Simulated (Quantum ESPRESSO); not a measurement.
# Ca2Si (Fm-3m): zone-centre phonons, part 3 of 4

Aim: the zone-centre modes of Ca2Si (Fm-3m).

Quantum ESPRESSO 7.5; DFT LDA, scalar-relativistic, plane waves, PseudoDojo norm-conserving pseudopotentials.

So far. Step 6 (Zone-centre analysis): The rule moves no optical mode by more than 0.1 cm⁻¹. Step 7 (The LO-TO splitting (1 0 0)): The field moves one mode, from 228 to 284 cm⁻¹; the others stay.

**9. Linear response at Γ, volume × 0.94**

It starts from a fresh copy of the ground state of step 8.

The input, ph.in:

```
phonons
&inputph
   prefix = 'x'
   outdir = './tmp'
   fildyn = 's.dyn'
   tr2_ph = 1.0d-18
   epsil = .true.
/
0.000000000000 0.000000000000 0.000000000000
```

Run with:

```console
$ OMP_NUM_THREADS=1 mpirun -n 4 ph.x -nk 4 -in ph.in > ph.out
```

The log of the run:

```text
[banners, grids, parts of the stress and lines that vanish by symmetry left out]
[banner, memory and clock lines left out]
Program PHONON v.7.5

     ./tmp/x.save/

     IMPORTANT: XC functional enforced from input :
     Exchange-correlation= PW
                           (   1   4   0   0   0   0   0)
     Any further DFT definition will be discarded
     Please, verify this is what you really want

     G-vector sticks info

     Reading collected, re-writing distributed wavefunctions in ./tmp/

     Number and degeneracy of irreps per q-point
       N         xq(1)         xq(2)         xq(3)   N irreps
       1   0.000000000   0.000000000   0.000000000       3
        3   3   3

     Calculation of q =    0.0000000   0.0000000   0.0000000

     phonons

     bravais-lattice index     =            2
     lattice parameter (alat)  =      12.9562  a.u.
     unit-cell volume          =     543.7184 (a.u.)^3
     number of atoms/cell      =            3
     number of atomic types    =            2
     kinetic-energy cut-off    =      79.0000  Ry
     charge density cut-off    =     316.0000  Ry
     convergence threshold     =      1.0E-18
     beta                      =       0.7000
     number of iterations used =            4
     Exchange-correlation= PW
                           (   1   4   0   0   0   0   0)

     celldm(1)=   12.95621  celldm(2)=    0.00000  celldm(3)=    0.00000
     celldm(4)=    0.00000  celldm(5)=    0.00000  celldm(6)=    0.00000

     crystal axes: (cart. coord. in units of alat)
               a(1) = ( -0.5000  0.0000  0.5000 )
               a(2) = (  0.0000  0.5000  0.5000 )
               a(3) = ( -0.5000  0.5000  0.0000 )

     reciprocal axes: (cart. coord. in units 2 pi/alat)
               b(1) = ( -1.0000 -1.0000  1.0000 )
               b(2) = (  1.0000  1.0000  1.0000 )
               b(3) = ( -1.0000  1.0000 -1.0000 )

     Atoms inside the unit cell:

     Cartesian axes

     site n.  atom      mass           positions (alat units)
        1  Ca     40.0780   tau(    1) = (   -0.25000    0.25000    0.25000  )
        2  Ca     40.0780   tau(    2) = (   -0.75000    0.75000    0.75000  )
        3  Si     28.0850   tau(    3) = (    0.00000    0.00000    0.00000  )

     Computing dynamical matrix for
                    q = (   0.0000000   0.0000000   0.0000000 )

     49 Sym.Ops. (with q -> -q+G )

     G cutoff = 1343.6413  (  51445 G-vectors)     FFT grid: ( 54, 54, 54)
     number of k points=    29
                       cart. coord. in units 2pi/alat
        k(    1) = (   0.0000000   0.0000000   0.0000000), wk =   0.0039062
        k(    2) = (  -0.1250000   0.1250000  -0.1250000), wk =   0.0312500
        k(    3) = (  -0.2500000   0.2500000  -0.2500000), wk =   0.0312500
        [... further k-points left out ...]

     PseudoPot. # 1 for Ca read from file:
     ./pseudo/Ca.upf
     Pseudo is Norm-conserving + core correction, Zval = 10.0
     Using radial grid of 1724 points,  6 beta functions with:
                l(1) =   0
                l(2) =   0
                l(3) =   1
                l(4) =   1
                l(5) =   2
                l(6) =   2

     PseudoPot. # 2 for Si read from file:
     ./pseudo/Si.upf
     Pseudo is Norm-conserving + core correction, Zval =  4.0
     Using radial grid of 1510 points,  6 beta functions with:
                l(1) =   0
                l(2) =   0
                l(3) =   1
                l(4) =   1
                l(5) =   2
                l(6) =   2

     Mode symmetry, O_h (m-3m)  point group:

     Electric field:
     Dielectric constant
     Born effective charges as d Force / d E

     Atomic displacements:
     There are    3 irreducible representations

     Representation     1      3 modes -  To be done

     Representation     2      3 modes -  To be done

     Representation     3      3 modes -  To be done

     Alpha used in Ewald sum =   2.8000

     Electric Fields Calculation

      iter #   1   av.it.:   8.5
      thresh= 1.000E-02 alpha_mix =  0.700 |ddv_scf|^2 =  5.537E-07

      iter #   2   av.it.:  15.7
      thresh= 7.441E-05 alpha_mix =  0.700 |ddv_scf|^2 =  1.740E-07

      iter #   3   av.it.:  15.1
      thresh= 4.172E-05 alpha_mix =  0.700 |ddv_scf|^2 =  3.331E-10

      iter #   4   av.it.:  16.2
      thresh= 1.825E-06 alpha_mix =  0.700 |ddv_scf|^2 =  2.161E-11

      iter #   5   av.it.:  16.3
      thresh= 4.649E-07 alpha_mix =  0.700 |ddv_scf|^2 =  8.035E-13

      iter #   6   av.it.:  16.0
      thresh= 8.964E-08 alpha_mix =  0.700 |ddv_scf|^2 =  8.443E-15

      iter #   7   av.it.:  16.3
      thresh= 9.188E-09 alpha_mix =  0.700 |ddv_scf|^2 =  1.202E-16

      iter #   8   av.it.:  16.3
      thresh= 1.096E-09 alpha_mix =  0.700 |ddv_scf|^2 =  4.573E-19

     End of electric fields calculation

          Dielectric constant in cartesian axis

          (      19.474268175       0.000000000       0.000000000 )
          (       0.000000000      19.474268175       0.000000000 )
          (       0.000000000      -0.000000000      19.474268175 )

          Effective charges (d Force / dE) in cartesian axis without acoustic sum rule applied (asr)

           atom    1  Ca    Mean Z*:        2.10113
      Ex  (        2.10113        0.00000        0.00000 )
      Ey  (        0.00000        2.10113       -0.00000 )
      Ez  (        0.00000       -0.00000        2.10113 )
           atom    2  Ca    Mean Z*:        2.10113
      Ex  (        2.10113        0.00000       -0.00000 )
      Ey  (        0.00000        2.10113       -0.00000 )
      Ez  (       -0.00000       -0.00000        2.10113 )
           atom    3  Si    Mean Z*:       -4.22998
      Ex  (       -4.22998        0.00000        0.00000 )
      Ey  (        0.00000       -4.22998       -0.00000 )
      Ez  (        0.00000       -0.00000       -4.22998 )

          Effective charges Sum: Mean:       -0.02771
             -0.02771        0.00000        0.00000
              0.00000       -0.02771       -0.00000
              0.00000       -0.00000       -0.02771

          Effective charges (d Force / dE) in cartesian axis with asr applied:
           atom    1  Ca    Mean Z*:        2.11037
      E*x (        2.11037       -0.00000       -0.00000 )
      E*y (       -0.00000        2.11037        0.00000 )
      E*z (       -0.00000        0.00000        2.11037 )
           atom    2  Ca    Mean Z*:        2.11037
      E*x (        2.11037       -0.00000       -0.00000 )
      E*y (       -0.00000        2.11037        0.00000 )
      E*z (       -0.00000        0.00000        2.11037 )
           atom    3  Si    Mean Z*:       -4.22074
      E*x (       -4.22074        0.00000        0.00000 )
      E*y (        0.00000       -4.22074       -0.00000 )
      E*z (        0.00000       -0.00000       -4.22074 )

     Representation #   1 modes #   1   2   3

     Self-consistent Calculation

      iter #   1   av.it.:   9.0
      thresh= 1.000E-02 alpha_mix =  0.700 |ddv_scf|^2 =  5.692E-07

      iter #   2   av.it.:  16.4
      thresh= 7.544E-05 alpha_mix =  0.700 |ddv_scf|^2 =  1.598E-07

      iter #   3   av.it.:  15.8
      thresh= 3.998E-05 alpha_mix =  0.700 |ddv_scf|^2 =  1.665E-10

      iter #   4   av.it.:  16.1
      thresh= 1.290E-06 alpha_mix =  0.700 |ddv_scf|^2 =  4.676E-12

      iter #   5   av.it.:  15.9
      thresh= 2.163E-07 alpha_mix =  0.700 |ddv_scf|^2 =  2.103E-14

      iter #   6   av.it.:  16.3
      thresh= 1.450E-08 alpha_mix =  0.700 |ddv_scf|^2 =  8.381E-17

[...]
End of self-consistent calculation

     Convergence has been achieved

     Representation #   2 modes #   4   5   6

     Self-consistent Calculation

[...]
End of self-consistent calculation

     Convergence has been achieved

     Representation #   3 modes #   7   8   9

     Self-consistent Calculation

[...]
iter #   2   av.it.:  16.6
      thresh= 5.365E-05 alpha_mix =  0.700 |ddv_scf|^2 =  6.206E-08

      iter #   3   av.it.:  16.3
      thresh= 2.491E-05 alpha_mix =  0.700 |ddv_scf|^2 =  8.311E-10

      iter #   4   av.it.:  15.8
      thresh= 2.883E-06 alpha_mix =  0.700 |ddv_scf|^2 =  3.327E-11

      iter #   5   av.it.:  16.5
      thresh= 5.768E-07 alpha_mix =  0.700 |ddv_scf|^2 =  4.200E-13

      iter #   6   av.it.:  16.2
      thresh= 6.481E-08 alpha_mix =  0.700 |ddv_scf|^2 =  3.078E-15

      iter #   7   av.it.:  16.3
      thresh= 5.548E-09 alpha_mix =  0.700 |ddv_scf|^2 =  2.017E-17

      iter #   8   av.it.:  16.4
      thresh= 4.491E-10 alpha_mix =  0.700 |ddv_scf|^2 =  5.419E-19

     End of self-consistent calculation

     Convergence has been achieved

     Number of q in the star =    1
     List of q in the star:
          1   0.000000000   0.000000000   0.000000000

          Dielectric constant in cartesian axis

          (      19.474268175       0.000000000       0.000000000 )
          (       0.000000000      19.474268175       0.000000000 )
          (       0.000000000      -0.000000000      19.474268175 )

          Effective charges (d Force / dE) in cartesian axis without acoustic sum rule applied (asr)

           atom    1  Ca    Mean Z*:        2.10113
      Ex  (        2.10113        0.00000        0.00000 )
      Ey  (        0.00000        2.10113       -0.00000 )
      Ez  (        0.00000       -0.00000        2.10113 )
           atom    2  Ca    Mean Z*:        2.10113
      Ex  (        2.10113        0.00000       -0.00000 )
      Ey  (        0.00000        2.10113       -0.00000 )
      Ez  (       -0.00000       -0.00000        2.10113 )
           atom    3  Si    Mean Z*:       -4.22998
      Ex  (       -4.22998        0.00000        0.00000 )
      Ey  (        0.00000       -4.22998       -0.00000 )
      Ez  (        0.00000       -0.00000       -4.22998 )

          Effective charges Sum: Mean:       -0.02771
             -0.02771        0.00000        0.00000
              0.00000       -0.02771       -0.00000
              0.00000       -0.00000       -0.02771

          Effective charges (d Force / dE) in cartesian axis with asr applied:
           atom    1  Ca    Mean Z*:        2.11037
      E*x (        2.11037       -0.00000       -0.00000 )
      E*y (       -0.00000        2.11037        0.00000 )
      E*z (       -0.00000        0.00000        2.11037 )
           atom    2  Ca    Mean Z*:        2.11037
      E*x (        2.11037       -0.00000       -0.00000 )
      E*y (       -0.00000        2.11037        0.00000 )
      E*z (       -0.00000        0.00000        2.11037 )
           atom    3  Si    Mean Z*:       -4.22074
      E*x (       -4.22074        0.00000        0.00000 )
      E*y (        0.00000       -4.22074       -0.00000 )
      E*z (        0.00000       -0.00000       -4.22074 )

     Diagonalizing the dynamical matrix

     q = (    0.000000000   0.000000000   0.000000000 )

 **************************************************************************
     freq (    1) =      -0.037463 [THz] =      -1.249624 [cm-1]
     freq (    2) =      -0.037463 [THz] =      -1.249624 [cm-1]
     freq (    3) =      -0.037463 [THz] =      -1.249624 [cm-1]
     freq (    4) =       6.252673 [THz] =     208.566715 [cm-1]
     freq (    5) =       6.252673 [THz] =     208.566715 [cm-1]
     freq (    6) =       6.252673 [THz] =     208.566715 [cm-1]
     freq (    7) =       7.528878 [THz] =     251.136341 [cm-1]
     freq (    8) =       7.528878 [THz] =     251.136341 [cm-1]
     freq (    9) =       7.528878 [THz] =     251.136341 [cm-1]
 **************************************************************************

     Mode symmetry, O_h (m-3m)  point group:

     freq (   1-   3) =         -1.2  [cm-1]   --> T_1u G_15  G_4- I
     freq (   4-   6) =        208.6  [cm-1]   --> T_2g G_25' G_5+ R
     freq (   7-   9) =        251.1  [cm-1]   --> T_1u G_15  G_4- I
```

It took 6.2 min on 4 MPI ranks of Intel Xeon Platinum 8488C (Sapphire Rapids), shared host.

Read from the output:

```yaml
miss_of_the_charge_sum_rule: 0.02772 e
largest_acoustic_frequency_at_the_zone_centre_before_the_sum_rule: -1.25 cm⁻¹
highest_optical_zone_centre_mode_no_lo_to_term: 251.1 cm⁻¹
lowest_optical_zone_centre_mode: 208.6 cm⁻¹
mean_high_frequency_dielectric_constant: 19.47
largest_born_charge_in_size_third_of_the_trace: 4.23 e
```

Born charge (rows field, columns displacement), before the sum rule (e), principal values of the symmetric part by kind of site:

```
atom  atoms with these values    low  middle   high   mean
 Ca1                        2   2.10    2.10   2.10   2.10
 Si3                        1  -4.23   -4.23  -4.23  -4.23
```

In full for Si3:

```
-4.23  0.00  0.00
 0.00 -4.23  0.00
 0.00  0.00 -4.23
```

High-frequency dielectric tensor:

```
19.47  0.00  0.00
 0.00 19.47  0.00
 0.00  0.00 19.47
```

The highest optical mode without the LO-TO term lies at 251.1 cm⁻¹, and the lowest at 208.6 cm⁻¹.

**10. Ground state, volume × 0.97**

The input, scf.in:

```
&control
   calculation = 'scf'
   prefix = 'x'
   outdir = './tmp'
   pseudo_dir = './pseudo'
   tprnfor = .true.
   tstress = .true.
/
&system
   ibrav = 2
   celldm(1) = 13.09260172
   nat = 3
   ntyp = 2
   ecutwfc = 79.0
   occupations = 'fixed'
   nbnd = 14
/
&electrons
   conv_thr = 1.0d-12
   mixing_beta = 0.7
   electron_maxstep = 100
/
ATOMIC_SPECIES
 Ca     40.0780  Ca.upf
 Si     28.0850  Si.upf
ATOMIC_POSITIONS crystal
 Ca     0.250000000   0.250000000   0.250000000
 Ca     0.750000000   0.750000000   0.750000000
 Si     0.000000000   0.000000000   0.000000000
K_POINTS automatic
 8 8 8 0 0 0
```

Run with:

```console
$ OMP_NUM_THREADS=1 mpirun -n 4 pw.x -nk 4 -in scf.in > scf.out
```

The log of the run:

```text
[banners, grids, parts of the stress and lines that vanish by symmetry left out]
[banner, memory and clock lines left out]
Program PWSCF v.7.5

[...]
kinetic-energy cutoff     =      79.0000  Ry
     charge density cutoff     =     316.0000  Ry
     scf convergence threshold =      1.0E-12
[...]
Exchange-correlation= SLA  PW   NOGX NOGC
                           (   1   4   0   0   0   0   0)
[...]
48 Sym. Ops., with inversion, found
[...]
number of k points=    29
[...]
c_bands:  1 eigenvalues not converged
[...]
c_bands:  1 eigenvalues not converged
[...]
c_bands:  1 eigenvalues not converged
[...]
End of self-consistent calculation
[...]
highest occupied, lowest unoccupied level (ev):     5.8223    6.1719
!    total energy              =    -163.32825137 Ry
[...]
convergence has been achieved in  15 iterations
[...]
atom    1 type  1   force =    -0.00000000   -0.00000000    0.00000000
     atom    2 type  1   force =     0.00000000    0.00000000   -0.00000000
     atom    3 type  2   force =     0.00000000    0.00000000    0.00000000
     Total force =     0.000000     Total SCF correction =     0.000000
[...]
total   stress  (Ry/bohr**3)                   (kbar)     P=       13.51
[...]
XML data file, charge density, pseudopotentials, collected wavefunctions
```

Wall time 19 s (4 MPI ranks); 75 s of CPU time.

This step gave:

```yaml
volume_per_atom: 27.71 Å³
pressure: 1.351 GPa
gap_on_the_k_mesh: 0.3496 eV
```

**11. Linear response at Γ, volume × 0.97**

It starts from a fresh copy of the ground state of step 10.

ph.in is that of step 9.

Run with:

```console
$ OMP_NUM_THREADS=1 mpirun -n 4 ph.x -nk 4 -in ph.in > ph.out
```

The log of the run:

```text
[banners, grids, parts of the stress and lines that vanish by symmetry left out]
[banner, memory and clock lines left out]
Program PHONON v.7.5

[...]
Exchange-correlation= PW
                           (   1   4   0   0   0   0   0)
[...]
kinetic-energy cut-off    =      79.0000  Ry
     charge density cut-off    =     316.0000  Ry
     convergence threshold     =      1.0E-18
[...]
Exchange-correlation= PW
                           (   1   4   0   0   0   0   0)
[...]
q = (   0.0000000   0.0000000   0.0000000 )
     49 Sym.Ops. (with q -> -q+G )
     G cutoff = 1372.0794  (  53377 G-vectors)     FFT grid: ( 54, 54, 54)
     number of k points=    29
[...]
Mode symmetry, O_h (m-3m)  point group:
[...]
Dielectric constant
[...]
End of electric fields calculation
          Dielectric constant in cartesian axis
          (      16.792643270       0.000000000       0.000000000 )
[...]
Effective charges Sum: Mean:       -0.02390
[...]
Effective charges (d Force / dE) in cartesian axis with asr applied:
           atom    1  Ca    Mean Z*:        2.03138
[...]
atom    2  Ca    Mean Z*:        2.03138
[...]
atom    3  Si    Mean Z*:       -4.06277
[...]
q = (    0.000000000   0.000000000   0.000000000 )
[...]
freq (    1) =      -0.049622 [THz] =      -1.655213 [cm-1]
     freq (    2) =      -0.049622 [THz] =      -1.655213 [cm-1]
     freq (    3) =      -0.049622 [THz] =      -1.655213 [cm-1]
     freq (    4) =       6.052647 [THz] =     201.894588 [cm-1]
     freq (    5) =       6.052647 [THz] =     201.894588 [cm-1]
     freq (    6) =       6.052647 [THz] =     201.894588 [cm-1]
     freq (    7) =       7.183367 [THz] =     239.611326 [cm-1]
     freq (    8) =       7.183367 [THz] =     239.611326 [cm-1]
     freq (    9) =       7.183367 [THz] =     239.611326 [cm-1]
[...]
Mode symmetry, O_h (m-3m)  point group:
     freq (   1-   3) =         -1.7  [cm-1]   --> T_1u G_15  G_4- I
     freq (   4-   6) =        201.9  [cm-1]   --> T_2g G_25' G_5+ R
     freq (   7-   9) =        239.6  [cm-1]   --> T_1u G_15  G_4- I
```

The job ended after 6.1 min (4 MPI ranks).

Read from the output:

| Item | Value |
| --- | --- |
| miss of the charge sum rule | 0.02390 e |
| largest acoustic frequency at the zone centre before the sum rule | -1.66 cm⁻¹ |
| highest optical zone-centre mode (no LO-TO term) | 239.6 cm⁻¹ |
| lowest optical zone-centre mode | 201.9 cm⁻¹ |
| mean high-frequency dielectric constant | 16.79 |
| largest Born charge in size (third of the trace) | 4.071 e |

Born charge (rows field, columns displacement), before the sum rule (e), principal values of the symmetric part by kind of site:

```
atom  atoms with these values    low  middle   high   mean
 Ca1                        2   2.02    2.02   2.02   2.02
 Si3                        1  -4.07   -4.07  -4.07  -4.07
```

In full for Si3:

```
-4.07  0.00  0.00
 0.00 -4.07  0.00
 0.00  0.00 -4.07
```

The highest optical mode without the LO-TO term lies at 239.6 cm⁻¹, -11.5 from the run before, and the lowest at 201.9 cm⁻¹.

**12. Self-consistent run for the response, volume × 1.03**

Changes to scf.in since step 10:

```diff
@@ -10,3 +10,3 @@
    ibrav = 2
-   celldm(1) = 13.09260172
+   celldm(1) = 13.35717001
    nat = 3
```

Run with:

```console
$ OMP_NUM_THREADS=1 mpirun -n 4 pw.x -nk 4 -in scf.in > scf.out
```

The log of the run:

```text
[banners, grids, parts of the stress and lines that vanish by symmetry left out]
[banner, memory and clock lines left out]
Program PWSCF v.7.5

[...]
kinetic-energy cutoff     =      79.0000  Ry
     charge density cutoff     =     316.0000  Ry
     scf convergence threshold =      1.0E-12
[...]
Exchange-correlation= SLA  PW   NOGX NOGC
                           (   1   4   0   0   0   0   0)
[...]
48 Sym. Ops., with inversion, found
[...]
number of k points=    29
[...]
c_bands:  1 eigenvalues not converged
[...]
c_bands:  1 eigenvalues not converged
     c_bands:  1 eigenvalues not converged
[...]
End of self-consistent calculation
[...]
highest occupied, lowest unoccupied level (ev):     5.2896    5.7375
!    total energy              =    -163.32832460 Ry
[...]
convergence has been achieved in  16 iterations
[...]
atom    1 type  1   force =    -0.00000000    0.00000000   -0.00000000
     atom    2 type  1   force =    -0.00000000   -0.00000000    0.00000000
     atom    3 type  2   force =     0.00000000    0.00000000    0.00000000
     Total force =     0.000000     Total SCF correction =     0.000000
[...]
total   stress  (Ry/bohr**3)                   (kbar)     P=      -11.70
[...]
XML data file, charge density, pseudopotentials, collected wavefunctions
```

Wall time 20 s (4 MPI ranks).

Read from the output:

```yaml
volume_per_atom: 29.43 Å³
pressure: -1.17 GPa
gap_on_the_k_mesh: 0.4479 eV
```

(Part 3 of 4 ends here.)

[Host names and launcher messages were left out of these logs when they were recorded.]

[Logs are printed without paths, hosts, clocks, repeated set-up lines and the standing remarks that a program may print on its own settings, such as how far it seeks lower states.]

[Hosts, paths, dates, database ids (printed as entryN), source tags and the programs' standing remarks are cut or masked in the printed files.]
